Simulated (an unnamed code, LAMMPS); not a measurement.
# Gaps and forces of liquid aqueous ZnCl2 at 298 K (333 atoms) up the ladder of functionals, part 3 of 3

What does exact exchange change in liquid aqueous ZnCl2 at 298 K (333 atoms)?

unnamed code; Kohn-Sham DFT, PBE, PAW (set soft_2), plane waves.

The cell: 109 O, 218 H, 2 Zn and 4 Cl. The network of contacts between molecules at the start is that of the classical potential that made the cell. The functional has no dispersion term. The density was typed from a rule of thumb and may lie off the real one at this temperature. Only the Γ point is sampled, in a cell whose shortest periodic width is 15 Å.

So far. Step 6 (Functional LDA): Forces differ from the reference by 200 meV/Å r.m.s., 35 % of their size; the pressure by -1.9 GPa and the gap by -0.34 eV. Step 7 (Functional PBE0): Forces differ from the reference by 351 meV/Å r.m.s., 62 % of their size; the pressure by -2.3 GPa and the gap by +2.8 eV. It took 2.5 min and 17 cycles; the reference's time can't be set against it, since the two runs asked for unlike analyses.

**8. Functional PBEsol**

PBEsol restores the gradient expansion of exchange for slowly varying densities and usually gives shorter bonds in solids than PBE.

This step: Kohn-Sham DFT, PBEsol, PAW (set soft_2), plane waves (unnamed code).

The input, input.yaml:

```yaml
crystal:
  lattice:
    - [14.93349, 0.0, 0.0]
    - [0.0, 14.93349, 0.0]
    - [0.0, 0.0, 14.93349]
  atoms:
    [... the 333 atom lines of step 3 ...]
kpoints:
  mp_grid: { grid: [1, 1, 1] }
hamiltonian:
  xc: pbesol
scf:
  occupations: { method: fixed }
output:
  forces: true
  stress: true
  populations: true
  dos:
    method: { smearing: { sigma: 0.08 } }
    de: 0.1
    projected: { site_lists: { Cl: [Cl], H: [H], O: [O], Zn: [Zn] } }
  eigenvalues: true
```

The run is started by

```
$ dft run input.yaml --threads 6 --pin off --max-ram 102400MiB --backend cuda --events-out ev --progress --plain --runs-dir out
```

Numbers of over 12 decimals in the logs are rounded to 6 here.

What it wrote:

```text
[...]
GPU FFT provider: cuFFT
GPU libraries: cuBLAS 13.8.2, cuFFT 12.4.0, cuSOLVER 12.3.4
Crystal: 333 atoms, lattice volume = 3330.305 Å³
Basis set: ecut = 420 eV, 65117 PW (Γ), exchange–correlation on 200×200×200 points (8 copies of the dense FFT grid, shifted against one another)
Bands: 795, of which v1, the nominal top of the filled ones, is band 462 counted from 1 (461 counted from 0)
Symmetry: 1 space group operations
[...]
k-points: 1
[...]
GPU buffer pool allocated for 1000000 grid points (all kernels)
[...]
SCF iter   1: F=—  HF=-75404.508408 eV  |F-HF|=—  |Δ(HF+E_count)|=         —  Δρ=6.13e-3  dr2=1.07e0  ethr=1.77e-3  ⟨swp⟩=4.0  Hψ=2705  notcnv=0  defer=327
[...]
SCF iter   9: F=—  HF=-75404.132662 eV  |F-HF|=—  |Δ(HF+E_count)|=   2.95e-6  Δρ=2.67e-6  dr2=2.60e-7  ethr=2.15e-10  ⟨swp⟩=2.0  Hψ=920  notcnv=0  defer=326
SCF iter  10: F=-75404.132662 eV  HF=-75404.132662 eV  |F-HF|=9.81e-9  |Δ(HF+E_count)|=   2.76e-7  Δρ=1.53e-6  dr2=6.49e-8  ethr=1.08e-11  ⟨swp⟩=16.0  Hψ=6105  notcnv=0
SCF 1 converged in 10 iterations: F = -75404.132662 eV  dr2 = 6.49e-8
[...]
SCF converged after 10 iterations
Free energy (F): -75404.132662 eV
[...]
Internal energy: -75404.132662 eV  (E = F + TS)
E sigma→0 (E₀):  -75404.132662 eV
Fermi energy:    -1.391070 eV
[...]
Σ components = -75404.132662   (vs F -75404.132662, Δ=0.00e0)
--- Forces (eV/Å), atoms counted from 1 ---
  atom   1  O      0.63787627    -0.09101981     0.41609901
  atom   2  H     -0.14061334     1.03165045     0.55980220
  atom   3  H     -0.34373501    -0.98110290    -0.81589983
  atom   4  O     -0.19810334     0.47100998     0.36652151
[...]
atom 333  Cl    -0.21909490    -0.21593137     0.06467560
  max |Σ_I F_I| component: 3.88e-5 eV/Å
--- Stress (GPa, compression-positive) ---
       -1.436268       0.081182       0.543106
        0.081182      -1.843660       0.220528
        0.543106       0.220528      -2.593860
  P = ⅓ Tr σ = -1.9579 GPa (-19.579 kbar)
--- Band table (eV) ---
[...]
--- Löwdin populations: 333 sites ---
  site symbol       q [e]
     0      O      6.6689
     1      H      0.5908
     2      H      0.5952
[...]
332     Cl      7.5300
  spilling = 0.010416 (of n_electrons = 924.000000)
```

Elapsed: 7.6 s, on 1 × NVIDIA H100 80GB HBM3 with 6 threads of AMD EPYC 7R13 (Zen 3), shared host; peak memory 1.6 GiB.

That memory is the host's; the program planned up to 8.6 GiB on the GPU.

Forces differ from the reference by 115 meV/Å r.m.s., 20 % of their size; the pressure by -0.72 GPa and the gap by -0.065 eV.

**9. Functional B3LYP**

B3LYP mixes in a fifth of exact exchange at all ranges, with LYP correlation.

This step: Kohn-Sham DFT, B3LYP, PAW (set soft_2), plane waves (unnamed code).

Changes to input.yaml since step 8:

```diff
@@ -10,3 +10,3 @@
 hamiltonian:
-  xc: pbesol
+  xc: b3lyp
 scf:
```

What it wrote:

```text
[...]
GPU FFT provider: cuFFT
GPU libraries: cuBLAS 13.8.2, cuFFT 12.4.0, cuSOLVER 12.3.4
Crystal: 333 atoms, lattice volume = 3330.305 Å³
Basis set: ecut = 420 eV, 65117 PW (Γ), exchange–correlation on 200×200×200 points (8 copies of the dense FFT grid, shifted against one another)
Bands: 795, of which v1, the nominal top of the filled ones, is band 462 counted from 1 (461 counted from 0)
Symmetry: 1 space group operations
[...]
k-points: 1
[...]
GPU buffer pool allocated for 1000000 grid points (all kernels)
[...]
SCF iter   1: F=—  HF=-78626.166364 eV  |F-HF|=—  |Δ(HF+E_count)|=         —  Δρ=2.69e-1  dr2=2.14e3  ethr=1.77e-3  ⟨swp⟩=9.0  Hψ=5770  notcnv=0  reapply=1
[...]
SCF iter  28: F=—  HF=-76580.651610 eV  |F-HF|=—  |Δ(HF+E_count)|=   4.55e-4  Δρ=2.91e-4  dr2=2.06e-3  ethr=5.48e-7  ⟨swp⟩=3.0  Hψ=1781  notcnv=0
SCF iter  29: F=-76580.651044 eV  HF=-76580.651269 eV  |F-HF|=2.25e-4  |Δ(HF+E_count)|=   3.41e-4  Δρ=1.57e-4  dr2=5.19e-4  ethr=2.23e-7  ⟨swp⟩=3.0  Hψ=1776  notcnv=0
SCF 1 stopped early in 29 iterations: F = -76580.651044 eV  dr2 = 5.19e-4
[...]
GPU FFT provider: cuFFT
GPU libraries: cuBLAS 13.8.2, cuFFT 12.4.0, cuSOLVER 12.3.4
[...]
GPU buffer pool allocated for 1000000 grid points (all kernels)
[...]
Frozen-core exchange: fock
SCF iter   1: F=—  HF=-76600.543798 eV  |F-HF|=—  |Δ(HF+E_count)|=         —  Δρ=4.85e-3  dr2=5.00e-1  ethr=5.62e-7  ⟨swp⟩=10.0  Hψ=5696  notcnv=0  reapply=1
[...]
SCF iter   6: F=-76600.580614 eV  HF=-76600.580649 eV  |F-HF|=3.52e-5  |Δ(HF+E_count)|=   2.18e-4  Δρ=4.31e-5  dr2=4.28e-5  ethr=4.37e-9  ⟨swp⟩=3.0  Hψ=3923  notcnv=0
SCF 2 stopped early in 6 iterations: F = -76600.580614 eV  dr2 = 4.28e-5
[...]
hybrid outer 1: dexx = +1.967e-1 eV, tail = 2.34e-4 eV
GPU FFT provider: cuFFT
GPU libraries: cuBLAS 13.8.2, cuFFT 12.4.0, cuSOLVER 12.3.4
GPU buffer pool allocated for 1000000 grid points (all kernels)
[...]
Frozen-core exchange: fock
SCF iter   1: F=—  HF=-76600.579346 eV  |F-HF|=—  |Δ(HF+E_count)|=         —  Δρ=2.13e-5  dr2=6.24e-6  ethr=1.27e-7  ⟨swp⟩=7.0  Hψ=1941  notcnv=0
[...]
SCF iter   5: F=-76600.579349 eV  HF=-76600.579349 eV  |F-HF|=1.02e-9  |Δ(HF+E_count)|=   3.07e-8  Δρ=4.52e-7  dr2=4.69e-9  ethr=1.06e-11 (applied; sched 1.05e-11)  ⟨swp⟩=3.0  Hψ=1965  notcnv=0
SCF 3 converged in 5 iterations: F = -76600.579349 eV  dr2 = 4.69e-9
[...]
Free energy (F): -76600.579349 eV
Frozen-core exchange: fock
[...]
Internal energy: -76600.579349 eV  (E = F + TS)
E sigma→0 (E₀):  -76600.579349 eV
Fermi energy:    -3.113746 eV
[...]
Σ components = -76600.579349   (vs F -76600.579349, Δ=1.46e-11)
--- Forces (eV/Å), atoms counted from 1 ---
  atom   1  O      1.39901243    -0.03796874     0.35363806
  atom   2  H     -0.48738132     1.42683914     0.84751411
  atom   3  H     -0.67183492    -1.43401714    -0.99396932
  atom   4  O     -0.10361955    -0.26471984     0.52194610
[...]
atom 333  Cl    -0.16141707    -0.19243025    -0.01521089
  max |Σ_I F_I| component: 5.72e-4 eV/Å
--- Stress (GPa, compression-positive) ---
       -2.110380       0.108439       0.651259
        0.108439      -2.568817       0.189947
        0.651259       0.189947      -3.476064
  P = ⅓ Tr σ = -2.7184 GPa (-27.184 kbar)
--- Band table (eV) ---
[...]
--- Löwdin populations: 333 sites ---
  site symbol       q [e]
     0      O      6.6777
     1      H      0.5873
     2      H      0.5927
[...]
332     Cl      7.5670
  spilling = 0.010417 (of n_electrons = 924.000000)
```

Run time: 2.8 min. Hardware: 1 × NVIDIA H100 80GB HBM3 with 6 threads; peak memory 13 GiB.

That memory is the host's; the program planned up to 11.8 GiB on the GPU.

Forces differ from the reference by 322 meV/Å r.m.s., 57 % of their size; the pressure by -1.5 GPa and the gap by +2.3 eV. It took 2.8 min and 40 cycles; the reference's time can't be set against it, since the two runs asked for unlike analyses.

**10. Cost against change**

Each row is set against the plane-wave reference (Kohn-Sham DFT, PBE, PAW (set soft_2), plane waves; r.m.s. force component 0.570 eV/Å). Times are for 1 × NVIDIA H100 80GB HBM3 with 6 threads of AMD EPYC 7R13 (Zen 3), shared host. The reference's time includes grids, which some other runs skip.

```
                       run  Δ force, r.m.s. (meV/Å)  share of r.m.s. force (%)  Δ pressure (GPa)  Δ gap (eV)  cycles     time  host memory (GiB)  planned on the GPU (GiB)
                 reference                        -                          -                 -           -       9    7.5 s                1.6                       8.6
          functional HSE06                      350                       61.4             -2.30        2.05      16  2.2 min                 13                        12
functional r2SCAN (500 eV)                      260                       45.7             -2.34       0.496      10     12 s                2.3                        11
            functional LDA                      200                       35.1             -1.92      -0.340      10    9.1 s                1.6                       8.6
           functional PBE0                      351                       61.6             -2.32        2.83      17  2.5 min                 13                        12
         functional PBEsol                      115                       20.2            -0.719     -0.0648      10    7.6 s                1.6                       8.6
          functional B3LYP                      322                       56.5             -1.48        2.27      40  2.8 min                 13                        12
```

**11. What the reference run shows**

The comparisons rest on this run, so its electronic structure is set out here.

Neighbours are counted within 1.21 Å (H-O), 2.43 Å (O-Zn).

Length of the force by element and coordination:

| element | coordination | atoms | mean length of the force (eV/Å) | spread | least | most |
| --- | --- | --- | --- | --- | --- | --- |
| Cl | all | 4 | 0.406 | 0.120 | 0.263 | 0.587 |
| H | all | 218 | 0.893 | 0.318 | 0.152 | 1.54 |
| O | all | 109 | 0.868 | 0.638 | 0.198 | 3.33 |
| O | 2 | 97 | 0.670 | 0.289 | 0.198 | 1.40 |
| O | 3 | 12 | 2.47 | 0.389 | 1.99 | 3.33 |
| Zn | all | 2 | 0.725 | 0.547 | 0.178 | 1.27 |

Löwdin charges by element and coordination (they lack the spilled electrons, 0.029 e an atom on average):

```csv
element,coordination,atoms,mean charge (e),spread,least,most
Cl,all,4,-0.521,0.0293,-0.560,-0.490
H,all,218,0.388,0.0115,0.354,0.422
O,all,109,-0.696,0.0265,-0.774,-0.644
O,2,97,-0.69,0.0201,-0.736,-0.644
O,3,12,-0.746,0.0172,-0.774,-0.709
Zn,all,2,1.56,9.0e-4,1.56,1.56
```

States in the cell by windows of 1 eV, zero at the Fermi level; the larger projections on atomic orbitals stand beside the total:

| from (eV) | to (eV) | total | O p | H s |
| --- | --- | --- | --- | --- |
| -14 | -13 | 8.0 | 0.0 | 0.4 |
| -13 | -9 | 0.0 | 0.0 | 0.0 |
| -9 | -8 | 44.6 | 30.5 | 13.2 |
| -8 | -7 | 125.7 | 86.7 | 36.3 |
| -7 | -6 | 51.7 | 36.2 | 13.9 |
| -6 | -5 | 21.9 | 15.0 | 2.1 |
| -5 | -4 | 74.7 | 58.7 | 6.9 |
| -4 | -3 | 90.7 | 70.0 | 4.9 |
| -3 | -2 | 89.9 | 80.5 | 1.6 |
| -2 | -1 | 164.7 | 140.7 | 1.1 |
| -1 | 0 | 33.6 | 28.2 | 0.3 |
| 0 | 1 | 0.4 | 0.2 | 0.0 |
| 1 | 3 | 0.0 | 0.0 | 0.0 |
| 3 | 4 | 2.0 | 0.1 | 1.3 |
| 4 | 5 | 13.3 | 1.0 | 8.1 |

The curve was stored every 0.100 eV, coarse against its broadening of 0.08 eV, so these counts are rough.

With fixed occupations the program's Fermi level is the highest filled level; weight inside the gap is the broadening of levels at its edges.

Between -21 and -14 eV lie 218 more states.

The levels nearest the highest filled one (over half full), pooled over k-points and spins:

| level less the highest filled one (eV) | occupation |
| --- | --- |
| -0.434 | 2 |
| -0.379 | 2 |
| -0.259 | 2 |
| -0.220 | 2 |
| -0.0664 | 2 |
| 0 | 2 |
| 3.51 | 0 |
| 4.33 | 0 |
| 4.42 | 0 |
| 4.46 | 0 |
| 4.53 | 0 |
| 4.63 | 0 |

Valence density in the ac plane at fractional y = 0.117, with atoms of H and O and Zn and Cl within 0.2 Å of it. It is the smooth field of the valence electrons, not physical close to the nuclei.

Ten steps, logarithmic in the rise over the least value, from '0' (0 e/Å³) to '9' (18 e/Å³), each cell a mean:
```
2222221111122222111111111111111222111112222
2344432211111111222222221111112222211111112
3454543211111112245653222111122232211111112
2454542211111112345664221111112222211111112
2233322111111112223332211111111111111111111
1122221111111111111221111222222111111111111
1122221111111111111111112345553211111111111
1112211111111111111111112346775321111111111
1111111111111111111111111224553211111111111
1111112222211211111111111112222223322211111
1111123455321111111111111111111224554321111
1111224665321111111112222111111123565321111
1222223443221111111223443221111122333221111
2222222221111111112235664221111112222111111
2222211111111111222244432211111111111111122
2222122111111122222222221111111222222222223
3222223322211222222111111111111234554222223
2222345532222234322111111111111235775321222
1112244433322333321111111111111123443211111
1212131348953232212121212121212121222121212
0202030449954030203344322121212121212121202
1112222234434432223577532111111111122232211
1112222222236654323466422111111111122333221
1112222112234543322222221111111111112222222
```
Columns run along a (14.9 Å), rows up along c (14.9 Å). Atoms in or near the plane, at fractional coordinates: H at (0.78, 0.57), O at (0.48, 0.08), H at (0.36, 0.25), H at (0.47, 0.39), H at (0.36, 0.04), O at (0.80, 0.27), O at (0.66, 0.68), H at (0.60, 0.71), Zn at (0.22, 0.15), Cl at (0.07, 0.87).

Electrostatic potential energy in the ac plane at fractional y = 0.117, with atoms of H and O and Zn and Cl within 0.2 Å of it. With pseudopotentials it is smooth inside the atoms' cores, unlike the true potential.

Ten even steps from '0' (-32 eV) to '9' (6 eV), each cell a mean:
```
9999999999999999999999999999999999999999989
9754589999999999999999999999999999999999999
8200038999999999764138999999999999999999999
8400159999999999521017999999999999999999999
9987899999999999988789999999999999999999999
9998999999999999999999999889999999999999999
9988899999999999999999998314458999999999999
9999999999999999999999999650004999999999999
9999999999999999999999999997458888899999999
9999999999999999999999999999999884378999999
9999998435999999999999999999999882135999999
9999996102899999999999999999999988413899999
9999998767999999999997568999999988878999999
9999999999999999999864017999999988999999999
9999999999999999998613679998999999999999999
9999999999999999999888999999999988999999999
9999998999999998899999999999999886337999899
9998963599999882288999999999999982003999999
9999975686678876789999999999999997558999999
9999999720015899999999999999999998888999999
9999999610005899999966899999999999999999999
9999999865466688999300289999999999998648999
9999999999972023279623699999999999998538899
9999999999997576589999999999999899999999899
```
Columns run along a (14.9 Å; values clipped at the 3rd and 97th percentile), rows up along c (14.9 Å). Atoms in or near the plane, at fractional coordinates: H at (0.78, 0.57), O at (0.48, 0.08), H at (0.36, 0.25), H at (0.47, 0.39), H at (0.36, 0.04), O at (0.80, 0.27), O at (0.66, 0.68), H at (0.60, 0.71), Zn at (0.22, 0.15), Cl at (0.07, 0.87).

Mean Löwdin charges: Cl -0.52, H +0.39, O -0.70, Zn +1.56 e (they miss 1.1 % of the electrons, so they add up to more than the cell's charge). The largest share in the top eV of filled states is O p (84 % of the projected weight), and in the lowest eV of empty states H s (70 % of the projected weight).

**12. Distances and neighbours**

These statistics describe the geometry on which the runs were made.

Density 1.11 g/cm³, 10.00 Å³ an atom.

g(r), total and by pair (bins of 0.2 Å):

```
r (Å)  total   H-H   H-O  H-Cl  H-Zn   O-O  O-Cl
 0.90   2.71  0.00  6.35  0.00  0.00  0.00  0.00
 1.10   2.50  0.00  5.85  0.00  0.00  0.00  0.00
 1.30   0.00  0.00  0.00  0.00  0.00  0.00  0.00
 1.50   0.05  0.02  0.09  0.00  0.00  0.00  0.00
 1.70   1.47  2.34  1.09  0.00  0.00  0.00  0.00
 1.90   0.65  0.33  1.02  0.00  0.00  0.00  0.00
 2.10   0.61  0.82  0.44  4.38  0.00  0.00  0.00
 2.30   0.63  1.15  0.25  2.05  0.00  0.00  0.00
 2.50   0.72  1.27  0.25  0.96  4.29  0.20  0.00
 2.70   0.90  0.89  0.38  0.20  5.84  2.88  0.00
 2.90   0.86  0.72  0.83  0.00  0.38  1.84  0.00
 3.10   1.08  0.75  1.36  0.15  0.00  1.21  4.75
 3.30   1.23  0.98  1.59  0.82  0.00  0.89  1.96
 3.50   1.12  1.00  1.38  1.47  0.00  0.75  0.50
 3.70   1.08  1.11  1.13  1.46  0.00  0.83  0.46
 3.90   1.08  1.17  0.98  1.11  0.00  1.19  0.79
 4.10   1.08  1.21  1.04  0.72  0.72  0.87  0.00
 4.30   1.00  1.03  0.96  0.91  1.83  0.95  1.83
 4.50   1.08  1.10  1.04  0.97  1.67  1.07  1.07
 4.70   0.99  1.01  0.92  1.24  1.11  1.15  1.35
 4.90   0.96  0.89  0.95  0.82  1.77  1.18  1.13
 5.10   0.96  0.93  0.96  0.94  1.40  1.12  0.69
 5.30   0.96  0.94  0.97  1.09  1.07  0.98  1.08
 5.50   0.97  0.98  0.98  0.71  1.10  0.88  1.50
 5.70   0.98  0.95  1.06  1.09  0.28  0.82  0.93
 5.90   0.96  1.03  0.94  0.88  0.96  0.80  0.70
 6.10   1.00  1.04  1.00  0.82  0.65  0.94  0.74
 6.30   0.97  0.97  0.97  0.92  1.00  1.00  0.46
```

Bonds by pair of elements; cutoffs follow the first minimum of g(r), held within bounds set by covalent radii, and pairs that aren't listed don't count as bonded:

| pair A-B | cutoff (Å) | bonds | mean length (Å) | spread (Å) | shortest (Å) | B about A | A about B |
| --- | --- | --- | --- | --- | --- | --- | --- |
| H-O | 1.21 | 218 | 1 | 0 | 1 | 1 | 2 |
| O-Zn | 2.43 | 12 | 1.95 | 0.036 | 1.88 | 0.11 | 6 |

How many atoms have how many bonded neighbours:

```
element  mean  0    1   2   3  6
     Cl     0  4    0   0   0  0
      H     1  0  218   0   0  0
      O  2.11  0    0  97  12  0
     Zn     6  0    0   0   0  2
```

Hydrogen bonds between water molecules (O–O under 3.5 Å, H–O···O angle under 30°):

```csv
hydrogen bonds to other water,molecules
0,0
1,7
2,18
3,34
4,45
5,5
```

First shells of the ions:

| ion | count | shell | mean number |
| --- | --- | --- | --- |
| Zn | 2 | water O within 2.8 A | 6 |
| Cl | 4 | H within 2.9 A | 6.25 |

Counting bonds as in the table, all H atoms have 1, 89 % of O atoms have 2 and all Zn atoms have 6 bonded neighbours. The 109 water molecules hold 3.21 hydrogen bonds each to other water on average, with a mean O–O distance of 2.87 Å. Ion shells in this frame: Zn 6.0 (water O within 2.8 Å), Cl 6.2 (H within 2.9 Å).

The surroundings of O16, which bears the longest force, nearest first, numbered as they follow in the input and with coordinates relative to it.

| atom | x | y | z | distance (Å) | bonds | Löwdin charge (e) | Fx | Fy | Fz (eV/Å) |
| --- | --- | --- | --- | --- | --- | --- | --- | --- | --- |
| O16 | 0.00 | 0.00 | 0.00 | 0.00 | 3 | -0.71 | 0.53 | -3.06 | 1.19 |
| H17 | -0.38 | -0.76 | -0.52 | 1.00 | 1 | 0.40 | 0.59 | 0.88 | 1.10 |
| H18 | 0.32 | -0.33 | 0.89 | 1.00 | 1 | 0.39 | -0.69 | 0.11 | -1.14 |
| Zn329 | -0.32 | 1.71 | -0.71 | 1.88 | 6 | 1.56 | -0.43 | 1.01 | -0.64 |
| H57 | -2.01 | -0.16 | -1.46 | 2.49 | 1 | 0.38 | -0.17 | 0.14 | -0.24 |
| O55 | -1.83 | 0.80 | -1.68 | 2.60 | 3 | -0.75 | -1.37 | 0.02 | -1.44 |
| H137 | 1.71 | 1.87 | 0.84 | 2.67 | 1 | 0.39 | -0.36 | 0.68 | -0.28 |
| O220 | 0.82 | 1.31 | -2.22 | 2.71 | 3 | -0.77 | 1.48 | -0.22 | -1.98 |
| O181 | 0.77 | -2.12 | 1.58 | 2.75 | 2 | -0.70 | -0.38 | -1.07 | 0.81 |
| H182 | 1.60 | -1.99 | 1.05 | 2.76 | 1 | 0.37 | 0.12 | -0.28 | 0.29 |

The column of bonds counts only the pairs H-O within 1.21 Å, O-Zn within 2.43 Å; other neighbours, such as metal atoms beside each other in a compound, aren't counted, and periodic images can show an atom twice.

**13. What came out**

```json
{"free energy per atom": "-229.1762 eV/atom", "pressure": "-1.239 GPa", "r.m.s. force component": "0.5703 eV/Å", "gap (highest filled to lowest empty level)": "3.512 eV", "wall time of the 7 DFT runs": "8.2 min"}
```

In words: In order of size, the gap is 3.17 eV (LDA), 3.45 eV (PBEsol), 3.51 eV (PBE), 4.01 eV (r2SCAN), 5.57 eV (HSE06), 5.78 eV (B3LYP) and 6.34 eV (PBE0). Among the changes of functional, dispersion, potentials or spin set against this reference, functional PBE0 moves the forces most, by 351 meV/Å r.m.s. (62 %). The gap changes by +2.05 eV with HSE06.

Between filled and empty levels lie 3.51 eV (at Γ alone); a semilocal functional tends to put such gaps too low. In a disordered cell it changes from sample to sample and from frame to frame. Counting bonds as in the table, all H atoms have 1, 89 % of O atoms have 2 and all Zn atoms have 6 bonded neighbours. The 109 water molecules hold 3.21 hydrogen bonds each to other water on average, with a mean O–O distance of 2.87 Å.

What to keep in mind: The force components of 0.57 eV/Å r.m.s. hold both thermal displacement and the mismatch between the potential that made the cell and DFT, above all in bond lengths inside molecules. The pressure of a single frame lacks the kinetic term.

[Logs are printed without paths, hosts, clocks, repeated set-up lines and the standing remarks that a program may print on its own settings, such as how far it seeks lower states.]

[Hosts, paths, dates, database ids (printed as entryN), source tags and the programs' standing remarks are cut or masked in the printed files.]
